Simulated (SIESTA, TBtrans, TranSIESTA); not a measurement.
# Green-function transport: C2 chain between two Zr chains (relaxed at zero bias, lead layers held), part 5 of 5

Aim: the current through C2 chain between two Zr chains (relaxed at zero bias, lead layers held) as the bias grows, with the potential solved under bias. The current runs along the third cell vector; the first and last atoms are layers of the leads.

SIESTA 5.4.2, TranSIESTA 5.4.2 and TBtrans 5.4.2; PBE, numerical atomic orbitals (SZP), PseudoDojo norm-conserving files converted to PSML; Green functions with half-infinite leads (the session's first sound run).

So far, transmission at the Fermi level: step 5 (transmission at zero bias) 0.397; step 9 (bias 0.5 V) 0.400; step 11 (bias 0.75 V) 0.405; step 12 (bias 1 V) 0.413; step 13 (bias 1.25 V) 0.429.

### 14. Self-consistent junction under bias, bias 1.5 V

This step: PBE, numerical atomic orbitals (SZP), PseudoDojo norm-conserving files converted to PSML; open system by non-equilibrium Green functions (TranSIESTA 5.4.2).

The bias moves on to 1.5 V from the last converged density.

The input, DEV.fdf:

```
SystemLabel DEV
NumberOfAtoms 12
NumberOfSpecies 2
%block ChemicalSpeciesLabel
  1 40 Zr
  2 6 C
%endblock ChemicalSpeciesLabel
LatticeConstant 1.0 Ang
%block LatticeVectors
  9.000000 0.000000 0.000000
  0.000000 9.000000 0.000000
  0.000000 0.000000 28.290400
%endblock LatticeVectors
AtomicCoordinatesFormat Ang
%block AtomicCoordinatesAndAtomicSpecies
  4.500000 4.500000 1.300000 1
  4.500000 4.500000 3.900000 1
  4.500000 4.500000 6.500000 1
  4.500000 4.500000 9.139954 1
  4.500000 4.500000 11.436522 1
  4.500000 4.500000 13.506481 2
  4.500000 4.500000 14.783908 2
  4.500000 4.500000 16.853892 1
  4.500000 4.500000 19.150455 1
  4.500000 4.500000 21.790400 1
  4.500000 4.500000 24.390400 1
  4.500000 4.500000 26.990400 1
%endblock AtomicCoordinatesAndAtomicSpecies
XC.Functional GGA
XC.Authors PBE
PAO.BasisSize SZP
PAO.EnergyShift 0.01 Ry
PAO.SplitNorm 0.15
Mesh.Cutoff 300 Ry
ElectronicTemperature 300 K
Spin non-polarized
MaxSCFIterations 120
SCF.MustConverge true
SCF.DM.Tolerance 0.002
SCF.H.Tolerance 0.03 eV
TS.SCF.DM.Tolerance 0.0001
TS.SCF.H.Tolerance 3.675e-04 Ry
SCF.Mixer.Method Pulay
SCF.Mixer.Weight 0.1
SCF.Mixer.History 4
WriteMullikenPop 1
%block kgrid.MonkhorstPack
  1 0 0 0.0
  0 1 0 0.0
  0 0 6 0.0
%endblock kgrid.MonkhorstPack
%block TS.Elecs
  Left
  Right
%endblock TS.Elecs
%block TS.Elec.Left
  HS ELEC.TSHS
  DM-init bulk
  chemical-potential Left
  semi-inf-direction -A3
  electrode-position 1
  bulk true
  Eta 0.0001 eV
  Out-of-core true
  tbt.Out-of-core false
%endblock TS.Elec.Left
%block TS.Elec.Right
  HS ELEC.TSHS
  DM-init bulk
  chemical-potential Right
  semi-inf-direction +A3
  electrode-position end -1
  bulk true
  Eta 0.0001 eV
  Out-of-core true
  tbt.Out-of-core false
%endblock TS.Elec.Right
%block TS.ChemPots
  Left
  Right
%endblock TS.ChemPots
%block TS.ChemPot.Left
  mu V/2
  contour.eq
    begin
      C-Left
      T-Left
    end
%endblock TS.ChemPot.Left
%block TS.Contour.C-Left
  part circle
  from -70.0 eV + V/2 to -10 kT + V/2
  points 40
  method g-legendre
%endblock TS.Contour.C-Left
%block TS.Contour.T-Left
  part tail
  from prev to inf
  points 10
  method g-fermi
%endblock TS.Contour.T-Left
%block TS.ChemPot.Right
  mu -V/2
  contour.eq
    begin
      C-Right
      T-Right
    end
%endblock TS.ChemPot.Right
%block TS.Contour.C-Right
  part circle
  from -70.0 eV - V/2 to -10 kT - V/2
  points 40
  method g-legendre
%endblock TS.Contour.C-Right
%block TS.Contour.T-Right
  part tail
  from prev to inf
  points 10
  method g-fermi
%endblock TS.Contour.T-Right
TS.Elecs.Neglect.Principal true
TS.Contours.Eq.Pole 2.5 eV
%block TS.Contours.nEq
  neq
%endblock TS.Contours.nEq
%block TS.Contour.nEq.neq
  part line
  from -|V|/2 - 5 kT to |V|/2 + 5 kT
  delta 0.02 eV
  method mid-rule
%endblock TS.Contour.nEq.neq
SaveElectrostaticPotential true
DM.UseSaveDM true
SolutionMethod transiesta
TS.Voltage 1.5 eV
TS.SCF.dQ.Converge false
TS.Contours.nEq.Eta 0.005 eV
```

On the command line:

```sh
$ OMP_NUM_THREADS=1 mpirun -n 4 siesta DEV.fdf > main.scf1.5.out
```

The program printed:

```text
[...]
initatomlists: Number of atoms, orbitals, and projectors:     12   148   196
siesta: k-grid: Number of k-points = 4
ts: Voltage                                         =    1.5000 Volts
Attempting to read DM, EDM from TSDE file... Succeeded...
InitMesh: MESH = 96 x 96 x 300 = 2764800
[...]
iscf     Eharris(eV)        E_KS(eV)     FreeEng(eV)     dDmax    Ef(eV) dHmax(eV)
[...]
ts-scf:   23   -17298.669659   -17298.613504   -17298.613504  0.001056 -2.746928  0.027103
ts-q:    55.457    35.090     0.767    35.090     0.708  0.216E-01
[...]
ts-q:    55.457    35.090     0.767    35.090     0.708  0.219E-01
ts-scf:   26   -17298.570215   -17298.577190   -17298.577190  0.000082 -2.746928  0.003848
[...]
SCF Convergence by DM+H criterion
max |DM_out - DM_in|         :     0.0000818635
max |H_out - H_in|      (eV) :     0.0038482002
     Q(TS) - Q(dev)          :     0.0218963370
SCF cycle converged after 26 iterations
Total charge                  [Q]  :    128.02190
Excess charge                [dQ]  :  2.18963E-02
siesta:         Total =  -14043.138126
siesta:         Fermi =      -2.746928
dhscf: Vacuum level (max, mean) =    0.839730   -0.001441 eV
Job completed
```

The job ended after 20 s (4 MPI ranks of Arm Neoverse V2, shared host; peak memory 1.1 GiB).

Electrostatic, mean over the points within 1.5 Å of the atoms' projections. Potential energy less that at 0 V, bias 1.5 V against z:

z (Å), potential energy less that at 0 V, bias 1.5 V (eV) and a bar from the least value:
```
        0      0.749 #############################
        1      0.722 ############################
        2      0.702 ############################
        3      0.690 ############################
        4      0.688 ############################
        5      0.702 ############################
        6      0.731 ############################
        7      0.755 #############################
        8      0.731 ############################
        9      0.821 ##############################
       10      0.599 ##########################
       11      0.824 ##############################
       12      0.715 ############################
       13      0.253 ####################
       14      0.027 ################
       15      0.062 #################
       16     -0.363 ##########
       17     -0.928 
       18     -0.572 ######
       19     -0.744 ###
       20     -0.594 ######
       21     -0.730 ###
       22     -0.674 ####
       23     -0.634 #####
       24     -0.618 #####
       25     -0.642 #####
       26     -0.677 ####
       27     -0.714 ####
       28     -0.747 ###
```

The open region is not held to a fixed charge; it ends 0.022 electron over neutrality, which is small. The potential overshoots the leads' levels inside the junction.

### 15. Transmission and current under bias, bias 1.5 V

This step: PBE, numerical atomic orbitals (SZP), PseudoDojo norm-conserving files converted to PSML; open system by non-equilibrium Green functions (TBtrans 5.4.2).

The input, TBT.fdf:

```
TS.Voltage 1.5 eV
%block TBT.k
  1 0 0 0.0
  0 1 0 0.0
  0 0 1 0.0
%endblock TBT.k
%block TBT.Contour.line
  from -2.0125 eV to 2.0125 eV
  delta 0.025 eV
  method mid-rule
%endblock TBT.Contour.line
TBT.T.Bulk true
TBT.DOS.Gf true
TBT.T.Eig 3
TBT.Elecs.Eta 0.0001 eV
TBT.DOS.A true
TBT.Current.Orb true
%include DEV.fdf
```

On the command line:

```sh
$ OMP_NUM_THREADS=1 mpirun -n 4 tbtrans TBT.fdf > main.tbt1.5.out
```

The program printed:

```text
[set-up: chosen lines alone; mixer, timer, moment and ruler lines and repeats of a warning are left out throughout]
                           *  WELCOME TO TBtrans  *
reinit: Reading from file TBT.fdf
reinit: System Label: DEV
tbt: Number of transport k-points = 1
tbt: Electronic temperature (reference)             =  300.0000 K
tbt: Voltage                                        =    1.5000 Volts
tbt:           >> Electrodes <<
tbt: >> Left
tbt:   Chemical shift                               =    0.750000 eV
tbt:   Electronic temperature                       =  300.000000 K
[...]
tbt:   Chemical shift                               =   -0.750000 eV
tbt:   Electronic temperature                       =  300.000000 K
tbt:   Electrode self-energy imaginary Eta          =  0.1000E-03 eV
ts:              >> TBtrans contour <<
 Left principal cell is perfect!
 Right principal cell is perfect!
Region (6): [A]-device
  [ 4 -- 9 ]
  [ 1 -- 3 ]
  [ 4 -- 7 ]
  [ 10 -- 12 ]
  [ 6 -- 9 ]
Region (3): [TRI] device region
tbt: [memory] sum of electrode and sparse: 493.797 kB
tbt: Estimated file size of DEV.TBT.nc: 2.602 MB
[...]
Currents (ensure entire Fermi function window):
Left -> Right, V [V] / I [A]:  1.50000     V / 0.196140E-04 A
Left -> Right, V [V] / P [W]:  1.50000     V / -.179385E-04 W
```

Wall time 0.95 s (4 MPI ranks); peak memory 0.21 GiB.

One spin; bias 1.5 V; set to 0 where a lead has no channel. The transmission by energy, zero at the mean Fermi level:

energy (eV), transmission and a bar:
```
   -2.000      0.000 
   -1.900      0.003 
   -1.800      0.011 
   -1.700      0.059 ##
   -1.600      0.057 ##
   -1.500      0.049 ##
   -1.400      0.041 #
   -1.300      0.035 #
   -1.200      0.029 #
   -1.100      0.025 #
   -1.000      0.022 #
   -0.900      0.019 #
   -0.800      0.501 #################
   -0.700      0.459 ################
   -0.600      0.419 ###############
   -0.500      0.400 ##############
   -0.400      0.418 ###############
   -0.300      0.439 ###############
   -0.200      0.416 ###############
   -0.100      0.419 ###############
    0.000      0.435 ###############
    0.100      0.470 ################
    0.200      0.552 ###################
    0.300      0.860 ##############################
    0.400      0.032 #
    0.500      0.031 #
    0.600      0.031 #
    0.700      0.031 #
    0.800      0.032 #
    0.900      0.032 #
    1.000      0.032 #
    1.100      0.033 #
    1.200      0.033 #
    1.300      0.034 #
    1.400      0.034 #
    1.500      0.034 #
    1.600      0.031 #
    1.700      0.045 ##
    1.800      0.046 ##
    1.900      0.046 ##
    2.000      0.047 ##
```

The current is 39.2 μA for both spins, so I/V is 0.338 G0. TBtrans prints one spin, half of that. It rests on the potential of the step before, which overshoots the leads' levels, so it shares that doubt.

### 16. Comparing the runs

The series side by side:

| bias (V) | current (A, both spins) |
| --- | --- |
| 0.25 | 7.74e-6 |
| 0.5 | 1.57e-5 |
| 0.75 | 2.43e-5 |
| 1 | 3.47e-5 |
| 1.25 | 4.03e-5 |
| 1.5 | 3.92e-5 |

The runs together. The transmission by energy, zero at the mean Fermi level:

| energy (eV) | 0.25 | 0.5 | 0.75 | 1 | 1.25 | 1.5 |
| --- | --- | --- | --- | --- | --- | --- |
| -2.000 | 0.0225 | 0.0206 | 0.0175 | 0.0131 | 0.00712 | 0 |
| -1.800 | 0.0139 | 0.0118 | 0.00824 | 0.00381 | 3.6e-4 | 0.0111 |
| -1.600 | 0.00701 | 0.00319 | 1.3e-4 | 0.00973 | 0.0599 | 0.0566 |
| -1.475 | 1.25 | 0.00163 | 0.0133 | 0.0484 | 0.0443 | 0.0465 |
| -1.400 | 1.02 | 0.0213 | 0.0459 | 0.0384 | 0.0380 | 0.0410 |
| -1.350 | 0.891 | 0.934 | 0.0366 | 0.0336 | 0.0344 | 0.0377 |
| -1.200 | 0.657 | 0.706 | 0.758 | 0.0318 | 0.0256 | 0.0293 |
| -1.075 | 0.550 | 0.566 | 0.610 | 0.638 | 0.0335 | 0.0237 |
| -1.000 | 0.539 | 0.514 | 0.542 | 0.585 | 0.299 | 0.0219 |
| -0.800 | 0.477 | 0.515 | 0.454 | 0.455 | 0.482 | 0.501 |
| -0.600 | 0.419 | 0.425 | 0.438 | 0.452 | 0.417 | 0.419 |
| -0.400 | 0.393 | 0.396 | 0.402 | 0.412 | 0.433 | 0.418 |
| -0.200 | 0.387 | 0.390 | 0.394 | 0.401 | 0.412 | 0.416 |
| 0.000 | 0.398 | 0.400 | 0.405 | 0.413 | 0.429 | 0.435 |
| 0.200 | 0.425 | 0.428 | 0.436 | 0.451 | 0.489 | 0.552 |
| 0.400 | 0.472 | 0.479 | 0.496 | 0.545 | 0.845 | 0.0320 |
| 0.550 | 0.524 | 0.539 | 0.584 | 0.758 | 0.0299 | 0.0313 |
| 0.600 | 0.546 | 0.566 | 0.635 | 0.0297 | 0.0300 | 0.0312 |
| 0.650 | 0.570 | 0.598 | 0.700 | 0.0296 | 0.0303 | 0.0312 |
| 0.775 | 0.647 | 0.694 | 0.0300 | 0.0302 | 0.0306 | 0.0316 |
| 0.800 | 0.665 | 0.528 | 0.0301 | 0.0304 | 0.0307 | 0.0315 |
| 0.875 | 0.719 | 0.0306 | 0.0306 | 0.0309 | 0.0312 | 0.0317 |
| 1.000 | 0.0317 | 0.0316 | 0.0317 | 0.0319 | 0.0320 | 0.0321 |
| 1.200 | 0.0338 | 0.0338 | 0.0338 | 0.0338 | 0.0336 | 0.0332 |
| 1.400 | 0.0365 | 0.0365 | 0.0363 | 0.0361 | 0.0356 | 0.0342 |
| 1.600 | 0.0397 | 0.0395 | 0.0393 | 0.0388 | 0.0377 | 0.0306 |
| 1.800 | 0.0435 | 0.0433 | 0.0429 | 0.0417 | 0.0464 | 0.0459 |
| 2.000 | 0.0490 | 0.0491 | 0.0519 | 0.0492 | 0.0479 | 0.0472 |

### 17. Current against voltage

This step: PBE, numerical atomic orbitals (SZP), PseudoDojo norm-conserving files converted to PSML; open system by non-equilibrium Green functions (SIESTA post-processed).

The currents of all voltages are gathered, beside the estimate that a fixed zero-bias T(E) would give.

The current through one cell, both spins by bias:

| bias (V) | self-consistent (μA) | from the zero-bias transmission (μA) |
| --- | --- | --- |
| 0.000 | 0 | 0 |
| 0.250 | 7.74 | 7.73 |
| 0.500 | 15.7 | 15.6 |
| 0.750 | 24.3 | 23.7 |
| 1.000 | 34.7 | 32.2 |
| 1.250 | 40.3 | 41.3 |
| 1.500 | 39.2 | 51.2 |

### 18. Outcome

- conductance, first run: 0.398 G₀
- largest force component left on a free atom in the relaxation shown, at its settings: 0.0356 eV/Å
- current at 1.5 V, first run: 39.2 μA

The junction conducts 0.398 G0 at zero bias and carries 39.2 μA at 1.5 V. The junction passes 8.4 % of what the lead's channels allow (their thermal mean is 4.76). At 1.5 V the self-consistent current is 0.77 times what the zero-bias transmission gives. Under bias the potential overshoots the leads' levels inside the junction. No spin polarisation was allowed, although thin structures of Zr can carry moments. A band edge of the lead lies within 0.04 eV of the Fermi level in the case first run, so small shifts move those values. The leads are evenly spaced chains of single atoms, an idealisation: real ones can dimerise or buckle, and some carry moments. Of the session's 25 records, 10 are not shown: repeated electrode runs and relaxations, cycles of the same form as earlier ones, some side tests of settings, or summaries that rest on unsound runs.

[Logs are printed without paths, hosts, clocks, repeated set-up lines and the standing remarks that a program may print on its own settings, such as how far it seeks lower states.]

[Hosts, paths, dates, database ids (printed as entryN), source tags and the programs' standing remarks are cut or masked in the printed files.]

[The hand estimate by Mott's formula is printed only where it lies within 25 % of the full integral.]
